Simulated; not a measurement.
# SiC/AlN/NbN: a contact from a semiconductor to a metal

Wanted: barrier heights, local density of states and T(E) for SiC/AlN/NbN. The semiconductor is SiC zinc blende(111), undoped, with its far face capped by hydrogen, and the metal is NbN rock salt(111), with AlN wurtzite(0001) between them (whole bilayers). After relaxation the nearest pair at the metal is N–Al at 1.86 Å, along the normal. The common net has a side of 3.097 Å, which strains the semiconductor by +0.0 %, the layer between by -1.1 % and the metal by -0.9 %, against typed lattice constants near PBE's. The first steps treat the bulk crystals alone.

Program: an electronic-structure code. Level of theory: PBE DFT, plane waves, PAW files, in the first sound run; inputs show where later runs differ. Results are calculated unless marked as measured.

Report form: the programs' logs are mostly left out.

**1. Starting point**

Symmetry: F-43m, No. 216, cubic system. Conventional cell: a = 4.380 Å, b = 4.380 Å, c = 4.380 Å, α = 90.00°, β = 90.00°, γ = 90.00°. Si has 4 C at 1.90 Å nearest. Nearest to C lie 4 Si at 1.90 Å. Farther neighbours are not listed.

**2. The strained electrode, electrode SiC zinc blende(111)**

The electrode is held to the junction's net and relaxed along the normal; its spacing is used for the ideal lead layers.

Input file input.yaml:

```yaml
crystal:
  lattice:
    - [3.097, 0.0, 0.0]
    - [-1.5485, 2.6820806755, 0.0]
    - [0.0, 0.0, 7.5866014998]
  atoms:
    - { symbol: Si, position: [0.0, 0.0, 0.0] }
    - { symbol: C, position: [0.0, 0.0, 0.25] }
    - { symbol: Si, position: [0.3333333333, 0.6666666667, 0.3333333333] }
    - { symbol: C, position: [0.3333333333, 0.6666666667, 0.5833333333] }
    - { symbol: Si, position: [0.6666666667, 0.3333333333, 0.6666666667] }
    - { symbol: C, position: [0.6666666667, 0.3333333333, 0.9166666667] }
kpoints:
  mp_grid: { grid: [12, 12, 4] }
scf:
  occupations: { method: fermi_dirac, width: 0.1 }
  max_iter: 150
hamiltonian:
  xc: pbe
relax:
  f_tol: 0.01
  max_steps: 40
  cell: { fix: [a, b, angles] }
```

Launch:

```console
> dft run input.yaml --threads 4 --pin off --max-ram 16384MiB --backend cpu --events-out ev --progress --plain --runs-dir out
```

It took 6.8 s on 4 threads of Arm Neoverse V1, shared host; peak memory 0.43 GiB.

Little changed from the start: no atom moved by 0.005 Å and no cell edge by 0.1 %.

Numbers from this step:

| Quantity | Value |
| --- | --- |
| free energy | -2661.4807 eV |
| Fermi energy | 10.07 eV |
| pressure | -0.01165 GPa |

**3. The strained electrode, electrode NbN rock salt(111)**

System of this step: NbN. The structure is trigonal, space group R-3m (No. 166). Conventional cell: a = 3.097 Å, b = 3.097 Å, c = 7.704 Å, α = 90.00°, β = 90.00°, γ = 120.00°. Nearest to Nb lie 6 N at 2.20 Å. Nearest to N lie 6 Nb at 2.20 Å. Farther neighbours and most contacts between anions are not listed.

input.yaml, the sections that differ from step 2:

```yaml
crystal:
  lattice:
    - [3.097, 0.0, 0.0]
    - [-1.5485, 2.6820806755, 0.0]
    - [0.0, 0.0, 7.7043809547]
  atoms:
    - { symbol: Nb, position: [0.0, 0.0, 0.0] }
    - { symbol: "N", position: [0.3333333333, 0.6666666667, 0.1666666667] }
    - { symbol: Nb, position: [0.6666666667, 0.3333333333, 0.3333333333] }
    - { symbol: "N", position: [0.0, 0.0, 0.5] }
    - { symbol: Nb, position: [0.3333333333, 0.6666666667, 0.6666666667] }
    - { symbol: "N", position: [0.6666666667, 0.3333333333, 0.8333333333] }
# kpoints, scf, hamiltonian, relax: as in step 2
```

Wall time 8.6 s (4 threads); peak memory 0.46 GiB; 33 s of CPU time.

Step by step:

```
step  energy less that of the first step (eV)  largest force component (eV/Å)  pressure (GPa)  volume (Å³)
   1                                   0.0000                          0.0000            4.22        64.00
   2                                  -0.0007                          0.0000            2.20        64.40
   3                                  -0.0011                          0.0000            2.66        64.30
  4*                                  -0.0020                          0.0000            2.68        64.30
```

Relaxation steps marked * repeat the geometry before them on a plane-wave basis chosen anew for their cell, so energy and pressure can jump there.

The run keeps the 36 symmetry operations that it works with, so distortions that break them were not tested.

```
conventional cell, symmetrised  before  after  change
                         a (Å)   3.097  3.097  -0.0 %
                         b (Å)   3.097  3.097  -0.0 %
                         c (Å)   7.704  7.742  +0.5 %
              volume (Å³/atom)   10.67  10.72  +0.5 %
```

The relaxed structure:

```cif
data_structure
_symmetry_space_group_name_H-M 'P 1'
_symmetry_Int_Tables_number 1
_cell_length_a 3.0970
_cell_length_b 3.0970
_cell_length_c 7.7416
_cell_angle_alpha 90.000
_cell_angle_beta 90.000
_cell_angle_gamma 120.000
_cell_volume 64.30
loop_
_atom_site_label
_atom_site_type_symbol
_atom_site_fract_x
_atom_site_fract_y
_atom_site_fract_z
_atom_site_occupancy
Nb1 Nb 0.00000 0.00000 0.00000 1
N2 N 0.33333 0.66667 0.16667 1
Nb3 Nb 0.66667 0.33333 0.33333 1
N4 N 0.00000 0.00000 0.50000 1
Nb5 Nb 0.33333 0.66667 0.66667 1
N6 N 0.66667 0.33333 0.83333 1
```

Numbers from this step:

```
free energy  : -14814.6633 eV
Fermi energy : 20.33 eV
pressure     : 2.682 GPa
```

The cell grew by 0.5 % in volume.

**4. Relaxing the interfaces**

System of this step: SiC/AlN/NbN. The cell holds 20 atoms: 3 C, 3 Si, 7 N, 4 Al, 2 Nb and 1 H. Cell: a = 3.097 Å, b = 3.097 Å, c = 38.849 Å, α = 90.0°, β = 90.0°, γ = 120.0°. Vacuum lies along c.

The bonds at the contact set its dipole, and with it the barrier heights, so the interface is relaxed first in a short slab. The dipole correction removes the field between the unlike outer faces.

Input file input.yaml:

```yaml
crystal:
  lattice:
    - [3.097, 0.0, 0.0]
    - [-1.5485, 2.6820806755, 0.0]
    - [0.0, 0.0, 38.8485096684]
  atoms:
    - { symbol: C, position: [0.0, 0.0, 0.2059281056] }
    - { symbol: Si, position: [0.33333333, 0.66666667, 0.2222020063] }
    - { symbol: C, position: [0.33333333, 0.66666667, 0.2710237087] }
    - { symbol: Si, position: [0.66666667, 0.33333333, 0.2872976094] }
    - { symbol: C, position: [0.66666667, 0.33333333, 0.3361193118] }
    - { symbol: Si, position: [0.0, 0.0, 0.3523932125] }
    - { symbol: "N", position: [0.0, 0.0, 0.4005289072] }
    - { symbol: Al, position: [0.33333333, 0.66666667, 0.4158893866] }
    - { symbol: "N", position: [0.33333333, 0.66666667, 0.4656156841] }
    - { symbol: Al, position: [0.0, 0.0, 0.4809761635] }
    - { symbol: "N", position: [0.0, 0.0, 0.530702461] }
    - { symbol: Al, position: [0.33333333, 0.66666667, 0.5460629403] }
    - { symbol: "N", position: [0.33333333, 0.66666667, 0.5957892379] }
    - { symbol: Al, position: [0.0, 0.0, 0.6111497172] }
    - { symbol: "N", position: [0.0, 0.0, 0.6618595132] }
    - { symbol: Nb, position: [0.33333333, 0.66666667, 0.6949126085] }
    - { symbol: "N", position: [0.66666667, 0.33333333, 0.7279657038] }
    - { symbol: Nb, position: [0.0, 0.0, 0.7610187991] }
    - { symbol: "N", position: [0.33333333, 0.66666667, 0.7940718944] }
    - { symbol: H, position: [0.0, 0.0, 0.177612991] }
kpoints:
  mp_grid: { grid: [8, 8, 1] }
scf:
  occupations: { method: fermi_dirac, width: 0.1 }
  max_iter: 150
hamiltonian:
  xc: pbe
efield:
  axis: 3
  dipole_correction: true
relax:
  f_tol: 0.04
  max_steps: 60
output:
  forces: true
```

Wall time 32 s (4 threads); peak memory 0.88 GiB; 2 min of CPU time.

Relaxation path:

```
step  energy less that of the first step (eV)  largest force component (eV/Å)
   1                                   0.0000                          4.8300
   2                                  -1.1259                          1.3197
   3                                  -1.2788                          0.4885
   4                                  -1.2977                          0.8931
   5                                  -1.3150                          0.0949
   6                                  -1.3154                          0.0067
```

Forces are held to the 6 operations that the run works with; a distortion that breaks them can't arise in this run.

The atoms that moved most (Å):

```
atom     dx     dy      dz  length
 N19  0.000  0.000  -0.412   0.412
Nb16  0.000  0.000  -0.148   0.148
 N17  0.000  0.000  -0.129   0.129
  C1  0.000  0.000   0.113   0.113
 H20  0.000  0.000   0.107   0.107
Al14  0.000  0.000   0.080   0.080
  C5  0.000  0.000   0.078   0.078
  C3  0.000  0.000   0.077   0.077
```

Numbers from this step:

* free energy: -16635.1353 eV
* Fermi energy: 6.336 eV
* work function, upper face: 5.681 eV
* work function, lower face: 1.944 eV
* dipole moment: -0.1715 e·Å
* dipole field: -0.09618 V/Å

The largest force component on a free atom ends at 0.0067 eV/Å. The work functions of the outer faces are 1.94 and 5.68 eV.

**5. The contact's transmission, atomic planes in the barrier 4, gap between the electrodes 6.89 Å**

This step: PBE DFT, plane waves, PAW files; ballistic transmission by layer matching between semi-infinite leads.

System of this step: SiC/AlN/NbN. The cell holds 33 atoms: 7 C, 7 Si, 9 N, 2 Al, 7 Nb and 1 H. Cell: a = 3.097 Å, b = 3.097 Å, c = 54.413 Å, α = 90.0°, β = 90.0°, γ = 120.0°. Regions: left electrode, 14 atoms (7 C and 7 Si); barrier, 4 atoms (2 N and 2 Al); right electrode, 14 atoms (7 N and 7 Nb). Vacuum lies along c.

The semiconductor is one lead and the metal the other. The lead's open channels mark its band edges against the Fermi level.

Input file input.yaml:

```yaml
crystal:
  lattice:
    - [3.097, 0.0, 0.0]
    - [-1.5485, 2.6820806755, 0.0]
    - [0.0, 0.0, 54.4134106851]
  atoms:
    - { symbol: C, position: [0.66666667, 0.33333333, 0.1488603618] }
    - { symbol: Si, position: [0.0, 0.0, 0.1604771549] }
    - { symbol: C, position: [0.0, 0.0, 0.1953318547] }
    - { symbol: Si, position: [0.33333333, 0.66666667, 0.2069486478] }
    - { symbol: C, position: [0.33333333, 0.66666667, 0.2418033477] }
    - { symbol: Si, position: [0.66666667, 0.33333333, 0.2534201408] }
    - { symbol: C, position: [0.66666667, 0.33333333, 0.2882748406] }
    - { symbol: Si, position: [0.0, 0.0, 0.2998916337] }
    - { symbol: C, position: [0.0, 0.0, 0.3347463336] }
    - { symbol: Si, position: [0.33333333, 0.66666667, 0.3463631267] }
    - { symbol: C, position: [0.33333333, 0.66666667, 0.3812178265] }
    - { symbol: Si, position: [0.66666667, 0.33333333, 0.3928346196] }
    - { symbol: C, position: [0.66666667, 0.33333333, 0.4280185555] }
    - { symbol: Si, position: [0.0, 0.0, 0.4386737863] }
    - { symbol: "N", position: [0.0, 0.0, 0.4721025859] }
    - { symbol: Al, position: [0.33333333, 0.66666667, 0.4843251027] }
    - { symbol: "N", position: [0.33333333, 0.66666667, 0.5187713365] }
    - { symbol: Al, position: [0.0, 0.0, 0.5309663412] }
    - { symbol: "N", position: [0.0, 0.0, 0.5652192518] }
    - { symbol: Nb, position: [0.33333333, 0.66666667, 0.5865879232] }
    - { symbol: "N", position: [0.66666667, 0.33333333, 0.6105215839] }
    - { symbol: Nb, position: [0.0, 0.0, 0.6342337348] }
    - { symbol: "N", position: [0.33333333, 0.66666667, 0.6579458856] }
    - { symbol: Nb, position: [0.66666667, 0.33333333, 0.6816580364] }
    - { symbol: "N", position: [0.0, 0.0, 0.7053701872] }
    - { symbol: Nb, position: [0.33333333, 0.66666667, 0.729082338] }
    - { symbol: "N", position: [0.66666667, 0.33333333, 0.7527944888] }
    - { symbol: Nb, position: [0.0, 0.0, 0.7765066396] }
    - { symbol: "N", position: [0.33333333, 0.66666667, 0.8002187905] }
    - { symbol: Nb, position: [0.66666667, 0.33333333, 0.8239309413] }
    - { symbol: "N", position: [0.0, 0.0, 0.8476430921] }
    - { symbol: Nb, position: [0.33333333, 0.66666667, 0.8713552429] }
    - { symbol: H, position: [0.66666667, 0.33333333, 0.1286447571] }
kpoints:
  mp_grid: { grid: [12, 12, 1] }
scf:
  occupations: { method: fermi_dirac, width: 0.1 }
  max_iter: 150
hamiltonian:
  xc: pbe
efield:
  axis: 3
  dipole_correction: true
output:
  transmission:
    kmesh: [18, 18]
    e_range: [-2.5, 2.5]
    de: 0.05
    leads: [[5, 7], [25, 27]]
  dos: { projected: true, e_range: [-6, 5], de: 0.05 }
  write_potential: true
  write_density: true
  volumetric_format: npy
  elf: true
```

Elapsed: 4.5 min, on 4 threads; peak memory 2.3 GiB; 17 min of CPU time.

This run has no spin polarisation although its electron count is odd.

This step gave:

| Item | Value |
| --- | --- |
| free energy | -42640.4353 eV |
| Fermi energy | 10.36 eV |
| level to which the leads are filled | 0 eV from the Fermi level |
| transmission at the Fermi level (a spin, zone mean) | 1.64e-4 |
| channels of the lower lead | 0.02778 |
| channels of the upper lead | 1.691 |
| potential step in the lower lead | 126.7 meV |
| potential step in the upper lead | 77 meV |

One spin. The transmission, zone mean by energy, zero at the Fermi level:

```
energy (eV)  transmission, zone mean
      -2.50                   6.9e-4
      -2.35                   4.3e-4
      -2.25                   3.2e-4
      -2.10                   2.0e-4
      -1.95                   1.9e-4
      -1.80                   1.9e-4
      -1.70                   1.3e-4
      -1.55                   5.5e-6
      -1.40                        0
      -1.30                        0
      -1.15                        0
      -1.00                        0
      -0.90                        0
      -0.75                        0
      -0.60                        0
      -0.45                        0
      -0.35                        0
      -0.20                        0
      -0.05                   6.6e-5
       0.00                   1.6e-4
       0.05                   1.9e-4
       0.20                   5.0e-4
       0.35                   8.0e-4
       0.45                   9.3e-4
       0.60                  0.00125
       0.75                  0.00116
       0.90                  0.00145
       1.00                  0.00237
       1.15                  0.00355
       1.30                  0.00525
       1.40                  0.00723
       1.55                   0.0142
       1.70                   0.0190
       1.80                   0.0260
       1.95                   0.0357
       2.10                   0.0508
       2.25                   0.0882
       2.35                    0.100
       2.40                    0.139
       2.50                    0.137
```

One spin. The open channels, zone mean by energy, zero at the Fermi level:

```
energy (eV)  lower lead  upper lead
     -2.400       0.769        0.75
     -2.200       0.620       0.824
     -2.000       0.435       0.975
     -1.800       0.287        1.07
     -1.600      0.0648        1.11
     -1.400           0        1.20
     -1.200           0        1.31
     -1.000           0        1.46
     -0.800           0         1.5
     -0.600           0        1.57
     -0.400           0        1.74
     -0.200           0        1.78
      0.000      0.0278        1.69
      0.200      0.0648        1.80
      0.400       0.120        1.93
      0.600       0.176        2.04
      0.800       0.213        2.21
      1.000       0.306        2.30
      1.200       0.343        2.45
      1.400       0.361        2.51
      1.600       0.472        2.19
      1.800       0.565        2.25
      2.000       0.602        2.12
      2.200       0.639        1.74
      2.400       0.843        1.53
```

Transmission over k1 and k2. At 0.0000 eV from the Fermi level.

Ten even steps from '_' (0.00 × 1e-3) to '@' (7.53 × 1e-3):
```
__**______________**________________
____________________________________
____________________________________
____________________________________
____________________________________
____________________________________
____________________________________
____________________________________
@@**______________________________**
____________________________________
____________________________________
____________________________________
____________________________________
____________________________________
____________________________________
____________________________________
__________________**______________**
@@________________@@________________
```
Columns: k1 (b1) from -0.5 to 0.444; rows upwards: k2 (b2) from -0.5 to 0.444.

Projected DOS an atom over height of the atomic layer and energy from the Fermi level. Layers: H C Si C Si C Si C Si C Si C Si C Si N Al N Al N Nb N Nb N Nb N Nb N Nb N Nb N Nb; projections on atoms miss part of the total, and the computed bands can run out at the top of the range; a column is the mean of 3 neighbouring layers, the last of those left over.

Ten even steps from '_' (0.00 states/eV) to '@' (1.48 states/eV), each cell a mean:
```
______________........
....::..::..::--==--==
..::::..::..::------==
....::::::..::::--::--
..__....::::==--++--==
__..........====%%++%%
________..__--++@@++@@
____________--==##==%%
____________::--++--++
____________::::--::++
____________::::--::++
____________....::::++
____________....::..==
______________......::
..::....______......::
::==::--________..__..
::==::==....**..______
::==--==::--::________
::==----::++==......__
::==--==--++--::::::::
::::::--::++--==--====
::::::::::++==@@%%@@##
```
Columns: height of the atomic layer (Å) from 7.94 to 46.1 (not evenly spaced); rows upwards: energy from the Fermi level (eV) from -6 to 5.

ELF in the ca plane at fractional y = 1.000, with atoms of Si and C and N and Al and Nb within 0.2 Å of it. It is the smooth field of the valence electrons, not physical close to the nuclei.

Values, 5 rows by 16 columns, each cell a mean:
```
0.68 0.59 0.53 0.07 0.19 0.12 0.39 0.33 0.72 0.70 0.19 0.20 0.11 0.77 0.66 0.23
0.32 0.65 0.49 0.41 0.71 0.30 0.64 0.52 0.39 0.61 0.24 0.63 0.38 0.38 0.39 0.19
0.15 0.38 0.36 0.60 0.87 0.39 0.61 0.48 0.14 0.25 0.30 0.69 0.44 0.11 0.17 0.29
0.45 0.73 0.53 0.28 0.55 0.24 0.61 0.49 0.55 0.73 0.22 0.53 0.29 0.55 0.55 0.16
0.74 0.43 0.51 0.04 0.10 0.09 0.28 0.33 0.71 0.60 0.19 0.10 0.10 0.77 0.56 0.28
```
Columns run along c (16.0 Å, from fractional 0.31 to 0.60 of the cell), rows up along a (3.1 Å). Atoms in or near the plane, at fractional coordinates: C at (0.33, 0.00), Si at (0.44, 0.00), N at (0.47, 0.00), Al at (0.53, 0.00), N at (0.57, 0.00).

Valence density in the ca plane at fractional y = 1.000, with atoms of Si and C and N and Al and Nb within 0.2 Å of it. It is the smooth field of the valence electrons, not physical close to the nuclei.

Ten even steps from '0' (0.0 e/Å³) to '9' (1.8 e/Å³), each cell a mean:
```
00000000000000000000011101358984100000000011
00000000000000000000012221124553100011100012
00000000000000000000012221011222111123211112
00000000000000000000112210000111111244311112
00000000000000000000012211001121111233211112
00000000000000000000012221112332100112110012
00000000000000000000012211236773100000000012
00000000000000000000011001369994100000000011
```
Columns run along c (16.0 Å, from fractional 0.00 to 0.29 of the cell), rows up along a (3.1 Å). Atoms in or near the plane, at fractional coordinates: Si at (0.16, 0.00), C at (0.20, 0.00).

Electrostatic potential energy in the ca plane at fractional y = 1.000, with atoms of Si and C and N and Al and Nb within 0.2 Å of it. With pseudopotentials it is smooth inside the atoms' cores, unlike the true potential.

Values in eV, 5 rows by 16 columns, each cell a mean:
```
 14  14  14  14  14  14  14  10 -23 -13 -17   0  13  11  11   0
 14  14  14  14  14  14  14  12   5   7   9   5  11   6   8   9
 14  14  14  14  14  14  14  12   9  11   9   1   9   3   5  10
 14  14  14  14  14  14  14  12  -3   2   5   6  11   8   9   8
 14  14  14  14  14  14  14  10 -28 -18 -25  -4  13  12  11  -3
```
Columns run along c (16.0 Å, from fractional 0.00 to 0.29 of the cell; values clipped at the 3rd and 97th percentile), rows up along a (3.1 Å). Atoms in or near the plane, at fractional coordinates: Si at (0.16, 0.00), C at (0.20, 0.00).

The semiconductor's channels close between -1.55 and -0.15 eV. In the worse lead the potential repeats within 127 meV, which the program flags as too much for a lead, so a field runs through the lead, as a polar stacking gives, or the lead is short. At one or more of this run's solves the program warned of density in the dipole ramp over its bound, where dipole, forces and levels can be off.

(Part 1 of 3 ends here.)

[Logs are printed without paths, hosts, clocks, repeated set-up lines and the standing remarks that a program may print on its own settings, such as how far it seeks lower states.]

[Hosts, paths, dates, database ids (printed as entryN), source tags and the programs' standing remarks are cut or masked in the printed files.]
